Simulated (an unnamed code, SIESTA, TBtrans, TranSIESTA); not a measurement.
**Transport through two Pb(100) faces with their outer planes 3.3 Å apart**

Aim: how much does the transmission of two Pb(100) faces with their outer planes 3.3 Å apart hang on the level of theory, and what does each level cost? The current runs along the third cell vector; the first and last atoms are layers of the leads.

Program: SIESTA 5.4.2, TranSIESTA 5.4.2, TBtrans 5.4.2 and the unnamed code. Level of theory: PBE, numerical atomic orbitals (DZP), PseudoDojo norm-conserving files converted to PSML; other levels are named step by step, in the first sound run; inputs show where later runs differ. Results are calculated unless marked as measured.

### Step 1. Set-up

The cell holds 12 atoms: 12 Pb. Its edges and angles: a = 3.557 Å, b = 3.557 Å, c = 30.965 Å, α = 90.0°, β = 90.0°, γ = 90.0°. Regions: left electrode layer, 4 atoms (4 Pb); scattering region, 4 atoms (4 Pb); right electrode layer, 4 atoms (4 Pb). The structure's axis is c.

As a file:

```cif
data_structure
_symmetry_space_group_name_H-M 'P 1'
_symmetry_Int_Tables_number 1
_cell_length_a 3.5567
_cell_length_b 3.5567
_cell_length_c 30.9650
_cell_angle_alpha 90.000
_cell_angle_beta 90.000
_cell_angle_gamma 90.000
_cell_volume 391.72
loop_
_atom_site_label
_atom_site_type_symbol
_atom_site_fract_x
_atom_site_fract_y
_atom_site_fract_z
_atom_site_occupancy
Pb1 Pb 0.00000 0.00000 0.04061 1
Pb2 Pb 0.50000 0.50000 0.12183 1
Pb3 Pb 0.00000 0.00000 0.20305 1
Pb4 Pb 0.50000 0.50000 0.28427 1
Pb5 Pb 0.00000 0.00000 0.36549 1
Pb6 Pb 0.50000 0.50000 0.44671 1
Pb7 Pb 0.00000 0.00000 0.55329 1
Pb8 Pb 0.50000 0.50000 0.63451 1
Pb9 Pb 0.00000 0.00000 0.71573 1
Pb10 Pb 0.50000 0.50000 0.79695 1
Pb11 Pb 0.00000 0.00000 0.87817 1
Pb12 Pb 0.50000 0.50000 0.95939 1
```

### Step 2. One principal layer of the lead

The half-infinite leads enter through self-energies, which come from the Hamiltonian of one bulk principal layer. This run also gives the lead's Fermi level, to which the junction is matched.

The input, ELEC.fdf:

```
SystemLabel ELEC
NumberOfAtoms 4
NumberOfSpecies 1
%block ChemicalSpeciesLabel
  1 82 Pb
%endblock ChemicalSpeciesLabel
LatticeConstant 1.0 Ang
%block LatticeVectors
  3.556747 0.000000 0.000000
  0.000000 3.556747 0.000000
  0.000000 0.000000 10.060000
%endblock LatticeVectors
AtomicCoordinatesFormat Ang
%block AtomicCoordinatesAndAtomicSpecies
  0.000000 0.000000 1.257500 1
  1.778374 1.778374 3.772500 1
  0.000000 0.000000 6.287500 1
  1.778374 1.778374 8.802500 1
%endblock AtomicCoordinatesAndAtomicSpecies
XC.Functional GGA
XC.Authors PBE
PAO.BasisSize DZP
PAO.EnergyShift 0.01 Ry
PAO.SplitNorm 0.15
Mesh.Cutoff 250 Ry
ElectronicTemperature 300 K
Spin non-polarized
MaxSCFIterations 200
SCF.MustConverge true
SCF.DM.Tolerance 0.0001
SCF.H.Tolerance 0.001 eV
SCF.Mixer.Method Pulay
SCF.Mixer.Weight 0.05
SCF.Mixer.History 10
WriteMullikenPop 1
%block kgrid.MonkhorstPack
  8 0 0 0.0
  0 8 0 0.0
  0 0 10 0.0
%endblock kgrid.MonkhorstPack
Diag.ParallelOverK true
TS.HS.Save true
TS.DE.Save true
```

The run is started by

```sh
OMP_NUM_THREADS=1 mpirun -n 4 siesta ELEC.fdf > dzp.lead.out
```

What it wrote:

```text
[set-up: chosen lines alone; mixer, timer, moment and ruler lines and repeats of a warning are left out throughout]
                           *  WELCOME TO SIESTA  *
reinit: Reading from file ELEC.fdf
reinit: System Label: ELEC
Semicore shell(s) with 10 electrons included in the valence for Pb
%block PAO.Basis                 # Define Basis set
# WARNING: This information might be incomplete!
Pb                    4                    # Species label, number of l-shells
 n=6   0   2                         # n, l, Nzeta
   5.458      3.944
   1.000      1.000
 n=6   1   2                         # n, l, Nzeta
   7.641      5.652
   1.000      1.000
 n=5   2   1                         # n, l, Nzeta
   3.677
   1.000
 n=6   2   1                         # n, l, Nzeta
   7.641
   1.000
%endblock PAO.Basis
siesta: System type = bulk
initatomlists: Number of atoms, orbitals, and projectors:      4    72    72
redata: Spin configuration                          = none
redata: Mesh Cutoff                                 =   250.0000 Ry
redata: Max. number of SCF Iter                     =      200
Total number of electrons:    56.000000
siesta: k-grid: Number of k-points = 360
Attempting to read DM from file... Failed...
InitMesh: MESH = 36 x 36 x 96 = 124416
InitMesh: Mesh cutoff (required, used) =   250.000   251.680 Ry
[...]
iscf     Eharris(eV)        E_KS(eV)     FreeEng(eV)     dDmax    Ef(eV) dHmax(eV)
   scf:    1    -7660.696359    -7656.948177    -7656.952248  0.575048 -2.969697  2.759353
   scf:    2    -7657.124982    -7657.037078    -7657.041163  0.013350 -2.988025  2.562432
   scf:    3    -7657.961871    -7657.572198    -7657.575971  0.144550 -3.221254  0.053310
   scf:    4    -7657.567017    -7657.570095    -7657.573858  0.010209 -3.243381  0.166787
   scf:    5    -7657.574060    -7657.572363    -7657.576137  0.008148 -3.232542  0.006168
   scf:    6    -7657.572367    -7657.572366    -7657.576140  0.000316 -3.232090  0.000239
   scf:    7    -7657.572366    -7657.572366    -7657.576140  0.000013 -3.232150  0.000030
SCF Convergence by DM+H criterion
max |DM_out - DM_in|         :     0.0000132178
max |H_out - H_in|      (eV) :     0.0000297511
SCF cycle converged after 7 iterations
[...]
siesta: E_KS(eV) =            -7657.5724
[...]
Max    0.000000    constrained
[...]
siesta: Final energy (eV):
siesta:  Band Struct. =    -949.025162
siesta:       Kinetic =    3733.980013
siesta:       Hartree =    1406.410081
siesta:         Edftu =       0.000000
siesta:       Eso     =       0.000000
siesta:    Ext. field =       0.000000
siesta:         Exch. =   -2032.888503
siesta:         Corr. =    -139.004009
siesta:     Bulk bias =       0.000000
siesta:   Exch.-corr. =   -2171.892512
siesta:  Ion-electron =   -6263.438208
siesta:       Ion-ion =   -4362.631740
siesta:       Ekinion =       0.000000
siesta: D3 dispersion =       0.000000
siesta:         Total =   -7657.572366
siesta:         Fermi =      -3.232150
[...]
WARNING: BASIS_ENTHALPY and BASIS_HARRIS_ENTHALPY files are deprecated. They will be removed in future releases.
[...]
Mulliken Atomic Populations:
Atom #   charge [q] valence [e]  Species
     1    -0.000000   14.000000  Pb
     2     0.000000   14.000000  Pb
     3    -0.000000   14.000000  Pb
     4     0.000000   14.000000  Pb
--------------------
 Total    -0.000000
[...]
Job completed
Job completed
```

Elapsed: 4.8 s, on 4 MPI ranks of AMD EPYC 9B45 (Zen 5), shared host; peak memory 0.72 GiB.

This step gave:

| Item | Value |
| --- | --- |
| free energy | -7657.5761 eV |
| Fermi energy | -3.232 eV |
| orbitals | 72 |
| largest coupling past the next principal layer | 0 eV |

SIESTA lists orbital radii in bohr. The longest on the lead's atoms, 7.64 bohr, is 4.04 Å, so two such orbitals overlap up to 8.09 Å; the nearest atoms of layers two apart are 12.82 Å apart. The projectors of the pseudopotentials let the Hamiltonian reach a little farther than the overlap.

A principal layer may touch only the next one. The stored Hamiltonian has no element past the next layer.

### Step 3. Self-consistent junction, 0 V, case PBE, DZP

This step: PBE, numerical atomic orbitals (DZP), PseudoDojo norm-conserving files converted to PSML; open system by non-equilibrium Green functions (TranSIESTA 5.4.2).

The scattering region is made self-consistent with the leads attached; the density comes from a contour in the complex plane, and the charge is free to flow in or out.

The input, DEV.fdf:

```
SystemLabel DEV
NumberOfAtoms 12
NumberOfSpecies 1
%block ChemicalSpeciesLabel
  1 82 Pb
%endblock ChemicalSpeciesLabel
LatticeConstant 1.0 Ang
%block LatticeVectors
  3.556747 0.000000 0.000000
  0.000000 3.556747 0.000000
  0.000000 0.000000 30.965000
%endblock LatticeVectors
AtomicCoordinatesFormat Ang
%block AtomicCoordinatesAndAtomicSpecies
  0.000000 0.000000 1.257500 1
  1.778374 1.778374 3.772500 1
  0.000000 0.000000 6.287500 1
  1.778374 1.778374 8.802500 1
  0.000000 0.000000 11.317500 1
  1.778374 1.778374 13.832500 1
  0.000000 0.000000 17.132500 1
  1.778374 1.778374 19.647500 1
  0.000000 0.000000 22.162500 1
  1.778374 1.778374 24.677500 1
  0.000000 0.000000 27.192500 1
  1.778374 1.778374 29.707500 1
%endblock AtomicCoordinatesAndAtomicSpecies
XC.Functional GGA
XC.Authors PBE
PAO.BasisSize DZP
PAO.EnergyShift 0.01 Ry
PAO.SplitNorm 0.15
Mesh.Cutoff 250 Ry
ElectronicTemperature 300 K
Spin non-polarized
MaxSCFIterations 200
SCF.MustConverge true
SCF.DM.Tolerance 0.002
SCF.H.Tolerance 0.03 eV
TS.SCF.DM.Tolerance 0.0001
TS.SCF.H.Tolerance 2.205e-04 Ry
SCF.Mixer.Method Pulay
SCF.Mixer.Weight 0.05
SCF.Mixer.History 10
WriteMullikenPop 1
%block kgrid.MonkhorstPack
  8 0 0 0.0
  0 8 0 0.0
  0 0 2 0.0
%endblock kgrid.MonkhorstPack
%block TS.Elecs
  Left
  Right
%endblock TS.Elecs
%block TS.Elec.Left
  HS ELEC.TSHS
  DM-init bulk
  chemical-potential Left
  semi-inf-direction -A3
  electrode-position 1
  bulk true
  Eta 0.0001 eV
  Out-of-core true
  tbt.Out-of-core false
%endblock TS.Elec.Left
%block TS.Elec.Right
  HS ELEC.TSHS
  DM-init bulk
  chemical-potential Right
  semi-inf-direction +A3
  electrode-position end -1
  bulk true
  Eta 0.0001 eV
  Out-of-core true
  tbt.Out-of-core false
%endblock TS.Elec.Right
%block TS.ChemPots
  Left
  Right
%endblock TS.ChemPots
%block TS.ChemPot.Left
  mu V/2
  contour.eq
    begin
      C-Left
      T-Left
    end
%endblock TS.ChemPot.Left
%block TS.Contour.C-Left
  part circle
  from -40.0 eV + V/2 to -10 kT + V/2
  points 25
  method g-legendre
%endblock TS.Contour.C-Left
%block TS.Contour.T-Left
  part tail
  from prev to inf
  points 10
  method g-fermi
%endblock TS.Contour.T-Left
%block TS.ChemPot.Right
  mu -V/2
  contour.eq
    begin
      C-Right
      T-Right
    end
%endblock TS.ChemPot.Right
%block TS.Contour.C-Right
  part circle
  from -40.0 eV - V/2 to -10 kT - V/2
  points 25
  method g-legendre
%endblock TS.Contour.C-Right
%block TS.Contour.T-Right
  part tail
  from prev to inf
  points 10
  method g-fermi
%endblock TS.Contour.T-Right
TS.Elecs.Neglect.Principal true
TS.Contours.Eq.Pole 2.5 eV
%block TS.Contours.nEq
  neq
%endblock TS.Contours.nEq
%block TS.Contour.nEq.neq
  part line
  from -|V|/2 - 5 kT to |V|/2 + 5 kT
  delta 0.02 eV
  method mid-rule
%endblock TS.Contour.nEq.neq
Diag.ParallelOverK true
SaveElectrostaticPotential true
DM.UseSaveDM true
SolutionMethod transiesta
TS.Voltage 0 eV
TS.SCF.dQ.Converge false
TS.Contours.nEq.Eta 0.005 eV
```

The run is started by

```sh
OMP_NUM_THREADS=1 mpirun -n 4 siesta DEV.fdf > dzp.scf0.out
```

What it wrote:

```text
[set-up: chosen lines alone; mixer, timer, moment and ruler lines and repeats of a warning are left out throughout]
                           *  WELCOME TO SIESTA  *
reinit: Reading from file DEV.fdf
reinit: System Label: DEV
Semicore shell(s) with 10 electrons included in the valence for Pb
# WARNING: This information might be incomplete!
siesta: System type = bulk
initatomlists: Number of atoms, orbitals, and projectors:     12   216   216
redata: Spin configuration                          = none
redata: Mesh Cutoff                                 =   250.0000 Ry
redata: Max. number of SCF Iter                     =      200
Total number of electrons:   168.000000
siesta: k-grid: Number of k-points = 77
Electrode: Left has very few k-points in the semi-infinite direction, at least 20 is recommended.
ts: Voltage                                         =    0.0000 Volts
ts: Electronic temperature                          =  300.000000 K
ts: Solution method                                 =    BTD
ts:           >> Electrodes <<
ts: >> Left
ts:   Semi-infinite direction for electrode         = negative wrt. E3
ts:   Chemical shift                                =    0.000000 eV
ts:   Electronic temperature                        =  300.000000 K
ts:   Bulk H, S in electrode region                 =    T
ts: >> Right
ts:   Semi-infinite direction for electrode         = positive wrt. E3
ts:   Chemical shift                                =    0.000000 eV
ts:   Electronic temperature                        =  300.000000 K
ts:   Bulk H, S in electrode region                 =    T
ts:            >> Residual contour <<
ts:    Number of poles                              =   16
ts:          >> Equilibrium contour <<
 Left principal cell is perfect!
 Right principal cell is perfect!
Attempting to read DM, EDM from TSDE file... Failed...
Attempting to read DM from file... Failed...
transiesta: Initialization run using siesta
InitMesh: MESH = 36 x 36 x 300 = 388800
InitMesh: Mesh cutoff (required, used) =   250.000   259.419 Ry
[...]
iscf     Eharris(eV)        E_KS(eV)     FreeEng(eV)     dDmax    Ef(eV) dHmax(eV)
   scf:    1   -22982.135117   -22970.237468   -22970.252232  0.586207 -2.991562  6.775649
   scf:    2   -22963.292514   -22968.750863   -22968.766566  0.040504 -2.856202 22.047827
   scf:    3   -22971.619548   -22970.770096   -22970.785611  0.016731 -2.969521  7.672315
   scf:    4   -22971.852249   -22971.343127   -22971.358845  0.028241 -3.070226  4.446076
   scf:    5   -22973.206998   -22972.382137   -22972.399409  0.098242 -3.406756  1.860944
   scf:    6   -22972.486457   -22972.449814   -22972.467481  0.028898 -3.554769  0.949549
   scf:    7   -22972.019710   -22972.330707   -22972.348070  0.013608 -3.525788  4.147757
   scf:    8   -22972.406266   -22972.455219   -22972.472917  0.012031 -3.548663  0.828356
   scf:    9   -22972.461141   -22972.459214   -22972.476884  0.000808 -3.553170  0.252377
   scf:   10   -22972.372547   -22972.432886   -22972.450410  0.004216 -3.560066  2.115369
   scf:   11   -22972.468332   -22972.455264   -22972.472838  0.001399 -3.551941  0.839248
   scf:   12   -22972.458598   -22972.457813   -22972.475402  0.002104 -3.562476  0.607073
   scf:   13   -22972.457423   -22972.459665   -22972.477267  0.001325 -3.557475  0.230260
   scf:   14   -22972.460121   -22972.460080   -22972.477670  0.001027 -3.557439  0.015854
SCF Convergence by DM+H criterion
max |DM_out - DM_in|         :     0.0010265270
max |H_out - H_in|      (eV) :     0.0158540209
SCF cycle converged after 14 iterations
[...]
*  WELCOME TO TRANSIESTA  *
[...]
transiesta: Initializing bulk DM in electrodes.
[...]
transiesta: Charge distribution, target =    168.00000
Total charge                  [Q]  :    167.98603
Device                        [D]  :     55.29110
Left                          [E1] :    55.25144
Left                 / device [C1] :     0.72175
Right                         [E2] :    55.25144
Right                / device [C2] :     0.72175
Other                         [O]  :      0.74856
Excess charge                [dQ]  : -1.39664E-02
ts-q:         D        E1        C1        E2        C2         dQ
ts-q:    55.118    55.251     0.638    55.251     0.639 -0.353E+00
[...]
iscf     Eharris(eV)        E_KS(eV)     FreeEng(eV)     dDmax    Ef(eV) dHmax(eV)
ts-scf:    1   -27319.070637   -27323.972415   -27323.972415  0.034118 -3.557439  7.118636
ts-q:    57.063    55.251     1.141    55.251     1.141  0.260E+01
ts-scf:    2   -27211.122258   -27326.130778   -27326.130778  0.857752 -3.557439 49.634285
ts-q:    55.375    55.251     0.851    55.251     0.851  0.328E+00
ts-scf:    3   -27322.895817   -27329.953862   -27329.953862  0.780333 -3.557439  5.786307
ts-q:    55.416    55.251     0.888    55.251     0.886  0.441E+00
ts-scf:    4   -27330.931355   -27330.711743   -27330.711743  0.021548 -3.557439  7.812508
ts-q:    55.276    55.251     0.763    55.251     0.735  0.254E-01
[... further lines left out ...]
ts-q:    55.308    55.251     0.770    55.251     0.771  0.999E-01
ts-scf:    8   -27328.755047   -27328.113420   -27328.113420  0.011113 -3.557439  1.812697
ts-q:    55.243    55.251     0.687    55.251     0.684 -0.134E+00
ts-scf:    9   -27323.002620   -27325.865080   -27325.865080  0.025577 -3.557439  2.459163
mix: Pulay -- inversion failed, > SVD [rank/size] 5 / 8
ts-q:    55.275    55.251     0.731    55.251     0.731 -0.119E-01
ts-scf:   10   -27328.304358   -27327.086820   -27327.086820  0.012498 -3.557439  0.221369
ts-q:    55.279    55.251     0.737    55.251     0.737  0.395E-02
ts-scf:   11   -27327.395170   -27327.239381   -27327.239381  0.001852 -3.557439  0.067383
ts-q:    55.274    55.251     0.732    55.251     0.731 -0.119E-01
ts-scf:   12   -27326.976601   -27327.111863   -27327.111863  0.001563 -3.557439  0.229655
ts-q:    55.277    55.251     0.735    55.251     0.735 -0.105E-02
ts-scf:   13   -27327.322177   -27327.215543   -27327.215543  0.001260 -3.557439  0.023930
ts-q:    55.276    55.251     0.735    55.251     0.735 -0.194E-02
ts-scf:   14   -27327.195498   -27327.205672   -27327.205672  0.000228 -3.557439  0.057009
ts-q:    55.277    55.251     0.735    55.251     0.735 -0.131E-02
ts-scf:   15   -27327.219746   -27327.212615   -27327.212615  0.000158 -3.557439  0.027238
ts-q:    55.277    55.251     0.735    55.251     0.735 -0.108E-02
ts-scf:   16   -27327.216517   -27327.214529   -27327.214529  0.000039 -3.557439  0.024147
ts-q:    55.277    55.251     0.735    55.251     0.735 -0.809E-03
ts-scf:   17   -27327.219298   -27327.216871   -27327.216871  0.000033 -3.557439  0.019592
ts-q:    55.277    55.251     0.736    55.251     0.736  0.467E-03
ts-scf:   18   -27327.239880   -27327.228187   -27327.228187  0.000159 -3.557439  0.004945
ts-q:    55.277    55.251     0.736    55.251     0.736  0.167E-03
ts-scf:   19   -27327.222685   -27327.225482   -27327.225482  0.000038 -3.557439  0.000956
SCF Convergence by DM+H criterion
max |DM_out - DM_in|         :     0.0000380757
max |H_out - H_in|      (eV) :     0.0009555876
     Q(TS) - Q(dev)          :     0.0001666813
SCF cycle converged after 19 iterations
[...]
siesta: E_KS(eV) =           -22972.6020
[...]
Max    0.354377    constrained
[...]
Max    0.354377    constrained
[...]
transiesta: Charge distribution, target =    168.00000
Total charge                  [Q]  :    168.00017
Device                        [D]  :     55.27732
Left                          [E1] :    55.25144
Left                 / device [C1] :     0.73571
Right                         [E2] :    55.25144
Right                / device [C2] :     0.73569
Other                         [O]  :      0.74856
Excess charge                [dQ]  :  1.66681E-04
[...]
siesta: Final energy (eV):
siesta:  Band Struct. =   -2898.731716
siesta:       Kinetic =   11202.662072
siesta:       Hartree =    4555.219670
siesta:         Edftu =       0.000000
siesta:       Eso     =       0.000000
siesta:    Ext. field =       0.000000
siesta:         Exch. =   -6097.954412
siesta:         Corr. =    -416.622683
siesta:     Bulk bias =       0.000000
siesta:   Exch.-corr. =   -6514.577095
siesta:  Ion-electron =  -19516.297475
siesta:       Ion-ion =  -12699.609124
siesta:       Ekinion =       0.000000
siesta: D3 dispersion =       0.000000
siesta:         Total =  -22972.601952
ts:         E-dN  =       0.000000
ts:     Band Stru =    -971.240914
ts:       Kinetic =    3739.523243
ts:      Ion-elec =  -16407.782177
ts:         Total =  -27327.225482
siesta:         Fermi =      -3.557439
siesta: Atomic forces (eV/Ang):
siesta:      1    0.000000    0.000000   -0.000771
siesta:      2   -0.000001   -0.000001   -0.000875
siesta:      3    0.000000    0.000000    0.014546
siesta:      4   -0.000001   -0.000001   -0.102960
siesta:      5    0.000000    0.000001    0.146610
siesta:      6   -0.000000   -0.000000    0.354377
siesta:      7    0.000000    0.000000   -0.354252
siesta:      8   -0.000001   -0.000001   -0.146625
siesta:      9    0.000000    0.000000    0.102970
siesta:     10   -0.000000   -0.000000   -0.014578
siesta:     11    0.000000    0.000000    0.000832
siesta:     12   -0.000000   -0.000000    0.000728
siesta: ----------------------------------------
siesta:    Tot   -0.000001   -0.000001    0.000000
[...]
WARNING: BASIS_ENTHALPY and BASIS_HARRIS_ENTHALPY files are deprecated. They will be removed in future releases.
[...]
Mulliken Atomic Populations:
Atom #   charge [q] valence [e]  Species
     1    -0.000000   14.000000  Pb
     2     0.000000   14.000000  Pb
     3    -0.000035   14.000035  Pb
     4     0.006462   13.993538  Pb
     5    -0.056105   14.056105  Pb
     6     0.049586   13.950414  Pb
     7     0.049593   13.950407  Pb
     8    -0.056099   14.056099  Pb
     9     0.006467   13.993533  Pb
    10    -0.000035   14.000035  Pb
    11    -0.000000   14.000000  Pb
    12     0.000000   14.000000  Pb
--------------------
 Total    -0.000167
[...]
Job completed
Job completed
```

Run time: 44 s. Hardware: 4 MPI ranks; peak memory 0.93 GiB.

This step gave:

- orbitals: 216
- excess charge of the open region: 1.67e-4 e

The open region is not held to a fixed charge; it ends 1.7e-4 electron over neutrality, which is small.

(Part 1 of 5 ends here.)

[Logs are printed without paths, hosts, clocks, repeated set-up lines and the standing remarks that a program may print on its own settings, such as how far it seeks lower states.]

[Hosts, paths, dates, database ids (printed as entryN), source tags and the programs' standing remarks are cut or masked in the printed files.]

[The hand estimate by Mott's formula is printed only where it lies within 25 % of the full integral.]
